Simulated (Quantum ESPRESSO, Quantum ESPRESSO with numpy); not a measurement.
# Carriers in Cd2TeS (invented, CuAu-ordered zincblende type), part 6 of 7

Wanted: the gap, valleys, effective masses and constant-relaxation-time transport of Cd2TeS (invented, CuAu-ordered zincblende type).

Quantum ESPRESSO 7.5; DFT PBEsol, scalar-relativistic, plane waves, PseudoDojo norm-conserving pseudopotentials.

So far, gap on the ground-state mesh (eV): step 2 (a first look on a coarse mesh) 0.772; step 3 (relaxing the structure) 0.430; step 4 (ground state) 0.430. The relaxed cell has a = 4.364, c = 6.131 Å (conventional setting).

## Step 7: Curvature at the band edges

The curvature is taken from levels at small steps around each extremum, in 13 directions and at two step lengths.

Input file bands.in:

```
&CONTROL
  verbosity = 'high'
  calculation = 'bands'
  prefix      = 'x'
  outdir      = './tmp'
  pseudo_dir  = './pseudo'
/
&SYSTEM
  nbnd = 41
  ibrav       = 0
  nat         = 4
  ntyp        = 3
  ecutwfc     = 102.0
  occupations = 'fixed'
/
&ELECTRONS
  diago_full_acc = .true.
  diago_thr_init = 1.0d-9
  conv_thr         = 1.0d-12
  mixing_beta      = 0.7
  electron_maxstep = 100
/
ATOMIC_SPECIES
 S      32.0600  S.upf
 Te    127.6000  Te.upf
 Cd    112.4140  Cd.upf
CELL_PARAMETERS angstrom
     4.364449337    0.000000000    0.000000000
     0.000000000    4.364449337    0.000000000
     0.000000000    0.000000000    6.130811564
ATOMIC_POSITIONS crystal
 S      0.000000000   0.000000000   0.000000000
 Te     0.500000000   0.500000000   0.500000000
 Cd     0.000000000   0.500000000   0.219785015
 Cd     0.500000000   0.000000000   0.780214985
K_POINTS crystal
 159
   0.000000000  0.000000000  0.000000000 1
   0.005556989  0.000000000  0.000000000 1
   0.000000000  0.005556989  0.000000000 1
   0.000000000  0.000000000  0.007805992 1
   0.003929385  0.003929385  0.000000000 1
   0.003929385 -0.003929385  0.000000000 1
   0.003929385  0.000000000  0.005519670 1
   0.003929385  0.000000000 -0.005519670 1
      [... 151 more points cut here ...]
```

Launch:

```
OMP_NUM_THREADS=1 mpirun -n 4 pw.x -nk 4 -in bands.in > bands.out
```

The program printed:

```text
[banner, memory and clock lines left out]
Program PWSCF v.7.5

     Atomic positions and unit cell read from directory:
     ./tmp/x.save/

     Message from routine setup:
     using ibrav=0 with symmetry is DISCOURAGED, use correct ibrav instead

     G-vector sticks info

     bravais-lattice index     =            0
     lattice parameter (alat)  =       8.2476  a.u.
     unit-cell volume          =     788.0858 (a.u.)^3
     number of atoms/cell      =            4
     number of atomic types    =            3
     number of electrons       =        62.00
     number of Kohn-Sham states=           41
     kinetic-energy cutoff     =     102.0000  Ry
     charge density cutoff     =     408.0000  Ry
     Exchange-correlation= PBESOL
                           (   1   4  10   8   0   0   0)

     celldm(1)=   8.247614  celldm(2)=   0.000000  celldm(3)=   0.000000
     celldm(4)=   0.000000  celldm(5)=   0.000000  celldm(6)=   0.000000

     crystal axes: (cart. coord. in units of alat)
               a(1) = (   1.000000   0.000000   0.000000 )
               a(2) = (   0.000000   1.000000   0.000000 )
               a(3) = (   0.000000   0.000000   1.404716 )

     reciprocal axes: (cart. coord. in units 2 pi/alat)
               b(1) = (  1.000000  0.000000  0.000000 )
               b(2) = (  0.000000  1.000000  0.000000 )
               b(3) = (  0.000000  0.000000  0.711888 )

     PseudoPot. # 1 for S  read from file:
     ./pseudo/S.upf
     Pseudo is Norm-conserving + core correction, Zval =  6.0
     Using radial grid of 1146 points,  6 beta functions with:
                l(1) =   0
                l(2) =   0
                l(3) =   1
                l(4) =   1
                l(5) =   2
                l(6) =   2

     PseudoPot. # 2 for Te read from file:
     ./pseudo/Te.upf
     Pseudo is Norm-conserving + core correction, Zval = 16.0
     Using radial grid of 1294 points,  6 beta functions with:
                l(1) =   0
                l(2) =   0
                l(3) =   1
                l(4) =   1
                l(5) =   2
                l(6) =   2

     PseudoPot. # 3 for Cd read from file:
     ./pseudo/Cd.upf
     Pseudo is Norm-conserving + core correction, Zval = 20.0
     Using radial grid of 1368 points,  6 beta functions with:
                l(1) =   0
                l(2) =   0
                l(3) =   1
                l(4) =   1
                l(5) =   2
                l(6) =   2

     atomic species   valence    mass     pseudopotential
     S                 6.00    32.06000     S ( 1.00)
     Te               16.00   127.60000     Te( 1.00)
     Cd               20.00   112.41400     Cd( 1.00)

      8 Sym. Ops. (no inversion) found

   Cartesian axes

     site n.     atom                  positions (alat units)
         1        S      tau(   1) = (   0.0000000   0.0000000   0.0000000  )
         2        Te     tau(   2) = (   0.5000000   0.5000000   0.7023580  )
         3        Cd     tau(   3) = (   0.0000000   0.5000000   0.3087355  )
         4        Cd     tau(   4) = (   0.5000000   0.0000000   1.0959804  )

   Crystallographic axes

     site n.     atom                  positions (cryst. coord.)
         1        S      tau(   1) = (  0.0000000  0.0000000  0.0000000  )
         2        Te     tau(   2) = (  0.5000000  0.5000000  0.5000000  )
         3        Cd     tau(   3) = (  0.0000000  0.5000000  0.2197850  )
         4        Cd     tau(   4) = (  0.5000000  0.0000000  0.7802150  )

     number of k points=   159
                       cart. coord. in units 2pi/alat
        k(    1) = (   0.0000000   0.0000000   0.0000000), wk =   0.0125786
        k(    2) = (   0.0055570   0.0000000   0.0000000), wk =   0.0125786
        k(    3) = (   0.0000000   0.0055570   0.0000000), wk =   0.0125786
        k(    4) = (   0.0000000   0.0000000   0.0055570), wk =   0.0125786
        k(    5) = (   0.0039294   0.0039294   0.0000000), wk =   0.0125786
        k(    6) = (   0.0039294  -0.0039294   0.0000000), wk =   0.0125786
        [...]

                       cryst. coord.
        k(    1) = (   0.0000000   0.0000000   0.0000000), wk =   0.0125786
        k(    2) = (   0.0055570   0.0000000   0.0000000), wk =   0.0125786
        k(    3) = (   0.0000000   0.0055570   0.0000000), wk =   0.0125786
        k(    4) = (   0.0000000   0.0000000   0.0078060), wk =   0.0125786
        k(    5) = (   0.0039294   0.0039294   0.0000000), wk =   0.0125786
        k(    6) = (   0.0039294  -0.0039294   0.0000000), wk =   0.0125786
        [...]

     Dense  grid:   109795 G-vectors     FFT dimensions: (  54,  54,  75)

     Dynamical RAM for                 wfc:       8.58 MB

     Dynamical RAM for     wfc (w. buffer):       8.58 MB

     Dynamical RAM for           str. fact:       5.03 MB

     Dynamical RAM for           local pot:       0.00 MB

     Dynamical RAM for          nlocal pot:      15.06 MB

     Dynamical RAM for                qrad:       4.86 MB

     Dynamical RAM for          rho,v,vnew:      10.03 MB

     Dynamical RAM for           G-vectors:       7.12 MB

     Dynamical RAM for          h,s,v(r/c):       0.31 MB

     Dynamical RAM for          <psi|beta>:       0.05 MB

     Dynamical RAM for                 psi:      17.15 MB

     Dynamical RAM for                hpsi:      17.15 MB

     Dynamical RAM for      wfcinit/wfcrot:      17.19 MB

     The potential is recalculated from file :
     ./tmp/x.save/charge-density

     Starting wfcs are   33 randomized atomic wfcs +    8 random wfcs

     Band Structure Calculation
     Davidson diagonalization with overlap

     Computing kpt #:     1  of    40 on this pool

     Computing kpt #:     2  of    40 on this pool

     Computing kpt #:     3  of    40 on this pool

     Computing kpt #:     4  of    40 on this pool

     Computing kpt #:     5  of    40 on this pool

     Computing kpt #:     6  of    40 on this pool

     Computing kpt #:     7  of    40 on this pool

     Computing kpt #:     8  of    40 on this pool

     Computing kpt #:     9  of    40 on this pool

     Computing kpt #:    10  of    40 on this pool

     Computing kpt #:    11  of    40 on this pool

     Computing kpt #:    12  of    40 on this pool

     Computing kpt #:    13  of    40 on this pool

     Computing kpt #:    14  of    40 on this pool

     Computing kpt #:    15  of    40 on this pool

     Computing kpt #:    16  of    40 on this pool

[...]
Computing kpt #:    33  of    40 on this pool

     Computing kpt #:    34  of    40 on this pool

     Computing kpt #:    35  of    40 on this pool

     Computing kpt #:    36  of    40 on this pool

     Computing kpt #:    37  of    40 on this pool

     Computing kpt #:    38  of    40 on this pool

     Computing kpt #:    39  of    40 on this pool

     Computing kpt #:    40  of    40 on this pool

     ethr =  1.00E-09,  avg # of iterations = 31.4

     End of band structure calculation

          k = 0.0000 0.0000 0.0000 ( 13757 PWs)   bands (ev):

   -94.3861 -94.3861 -55.5010 -55.5010 -55.4832 -55.4828 -55.4531 -55.4531
   -28.3622 -28.3608 -28.3608 -28.3284 -28.3193  -5.0456  -3.3867  -0.7139
    -0.7139  -0.6983  -0.5316  -0.4585  -0.4585  -0.3613  -0.3605  -0.2890
     0.1450   3.1658   5.2233   5.2233   7.2519   7.4814   7.4814   7.9114
    10.4220  10.5904  12.7891  12.8094  12.8094  16.1296  16.2212  16.8495
    16.8495

          k = 0.0056 0.0000 0.0000 ( 13749 PWs)   bands (ev):

   -94.3861 -94.3861 -55.5010 -55.5010 -55.4832 -55.4828 -55.4531 -55.4531
   -28.3622 -28.3608 -28.3608 -28.3284 -28.3193  -5.0456  -3.3866  -0.7139
    -0.7138  -0.6983  -0.5316  -0.4585  -0.4585  -0.3613  -0.3605  -0.2891
     0.1450   3.1658   5.2226   5.2235   7.2516   7.4768   7.4813   7.9156
    10.4230  10.5911  12.7896  12.8089  12.8096  16.1309  16.2201  16.8473
    16.8487

          k = 0.0000 0.0056 0.0000 ( 13749 PWs)   bands (ev):

   -94.3861 -94.3861 -55.5010 -55.5010 -55.4832 -55.4828 -55.4531 -55.4531
   -28.3622 -28.3608 -28.3608 -28.3284 -28.3193  -5.0456  -3.3866  -0.7139
    -0.7138  -0.6983  -0.5316  -0.4585  -0.4585  -0.3613  -0.3605  -0.2891
     0.1450   3.1658   5.2226   5.2235   7.2516   7.4768   7.4813   7.9156
    10.4230  10.5911  12.7896  12.8089  12.8096  16.1309  16.2201  16.8473
    16.8487

          k = 0.0000 0.0000 0.0056 ( 13741 PWs)   bands (ev):

   -94.3861 -94.3861 -55.5010 -55.5010 -55.4832 -55.4828 -55.4531 -55.4531
   -28.3622 -28.3608 -28.3608 -28.3284 -28.3193  -5.0456  -3.3867  -0.7139
    -0.7139  -0.6983  -0.5316  -0.4585  -0.4585  -0.3613  -0.3605  -0.2890
     0.1447   3.1663   5.2235   5.2235   7.2485   7.4810   7.4810   7.9149
    10.4223  10.5906  12.7881  12.8099  12.8099  16.1306  16.2205  16.8483
    16.8483

     [... levels at further points cut ...]
          k = 0.0321-0.5321-0.3880 ( 13719 PWs)   bands (ev):

   -94.3861 -94.3861 -55.5011 -55.5010 -55.4830 -55.4830 -55.4532 -55.4531
   -28.3619 -28.3612 -28.3609 -28.3275 -28.3196  -4.8791  -3.2402  -0.6589
    -0.6306  -0.5951  -0.5848  -0.3511  -0.3411  -0.3297  -0.3189  -0.0167
     0.0108   2.6485   3.0981   5.8322   6.4026   6.5634   7.1710   9.1385
    10.1620  12.9856  13.1374  13.3217  13.4791  13.8852  15.1744  16.4341
    16.9607

     XML data file, pseudopotentials, collected wavefunctions
```

The job ended after 3 min (4 MPI ranks of Arm Neoverse V2, shared host; peak memory 0.13 GiB).

Numbers from this step:

```yaml
gap: 0.4301 eV
least_direct_gap_at_the_extrema: 0.4301 eV
```

Principal masses from central differences at 0.008 and 0.03 1/Å; none where several bands meet, where no mass tensor could be fitted or where the gap at the point is too small for a parabola; 0.04 and 0.08 1/Å away from Γ, extrapolated to zero step, since the plane-wave count jumps with k. Band extrema:

| band | point | k1 | k2 | k3 | valleys in the zone | degeneracy | E - E_VBM (eV) | direct gap there (eV) | m1 (m_e) | m2 (m_e) | m3 (m_e) | DOS mass of one valley (m_e) | conductivity mass (m_e) | non-parabolicity (1/eV) |
| --- | --- | --- | --- | --- | --- | --- | --- | --- | --- | --- | --- | --- | --- | --- |
| conduction | Γ | 0 | 0 | 0 | 1 | 1 | 0.4301 | 0.4301 | 0.0585 | 0.0585 | 0.0697 | 0.062 | 0.0618 | 2 |
| valence | Γ | 0 | 0 | 0 | 1 | 2 | 0 | 0.4301 | - | - | - | - | - | - |
| valence | R | 0 | -0.5 | -0.5 | 2 | 1 | -0.2581 | 1.832 | 0.161 | 2.11 | 7.59 | 1.37 | 0.44 | - |

Cartesian directions of the cell. Directional masses, by row:

| band | point | branch from the edge | offset from the edge (eV) | m along 100 (m_e) | m along 010 (m_e) | m along 001 (m_e) | m along 110 (m_e) | m along 101 (m_e) | m along 011 (m_e) | m along 111 (m_e) |
| --- | --- | --- | --- | --- | --- | --- | --- | --- | --- | --- |
| conduction | Γ | 1 | 0 | 0.0585 | 0.0585 | 0.0697 | 0.0585 | 0.0636 | 0.0636 | 0.0618 |
| valence | Γ | 1 | 0 | 4.63 | 4.63 | 0.757 | 0.553 | 1.3 | 1.3 | 0.607 |
| valence | Γ | 2 | 0 | 0.0531 | 0.0531 | 0.757 | 0.058 | 0.0999 | 0.0999 | 0.0842 |
| valence | R | 1 | 0 | 0.161 | 2.12 | 7.53 | 0.299 | 0.315 | 3.31 | 0.44 |

The band alignment (eV, zero at the valence-band maximum):

|  | energy (eV) |
| --- | --- |
| conduction Γ | 0.43 |
| valence Γ | 0.00 |
| valence Γ | 0.00 |
| valence R | -0.26 |

The refined gap is 0.430 eV, within a few meV of the value on the ground-state mesh. Spin–orbit coupling is left out, and with these heavy atoms it can move the edges and change the masses.

## Step 8: Transport from the interpolated bands

Boltzmann transport with one relaxation time: doping only moves the chemical potential, and τ drops out of the Seebeck and Hall coefficients.

This step: DFT PBEsol, scalar-relativistic, plane waves, PseudoDojo norm-conserving pseudopotentials (Quantum ESPRESSO with numpy post-processing).

Numbers from this step:

```yaml
hole_density_of_states_mass_at_300_k: 1.45 m_e, all valleys
electron_density_of_states_mass_at_300_k: 0.0824 m_e, all valleys; rough where light
gap_used: 0.4301 eV
```

(Continued in part 7 of 7.)

[Launcher and loader lines and one remark on files are left out of these logs.]

[Logs are printed without paths, hosts, clocks, repeated set-up lines and the standing remarks that a program may print on its own settings, such as how far it seeks lower states.]

[Hosts, paths, dates, database ids (printed as entryN), source tags and the programs' standing remarks are cut or masked in the printed files.]
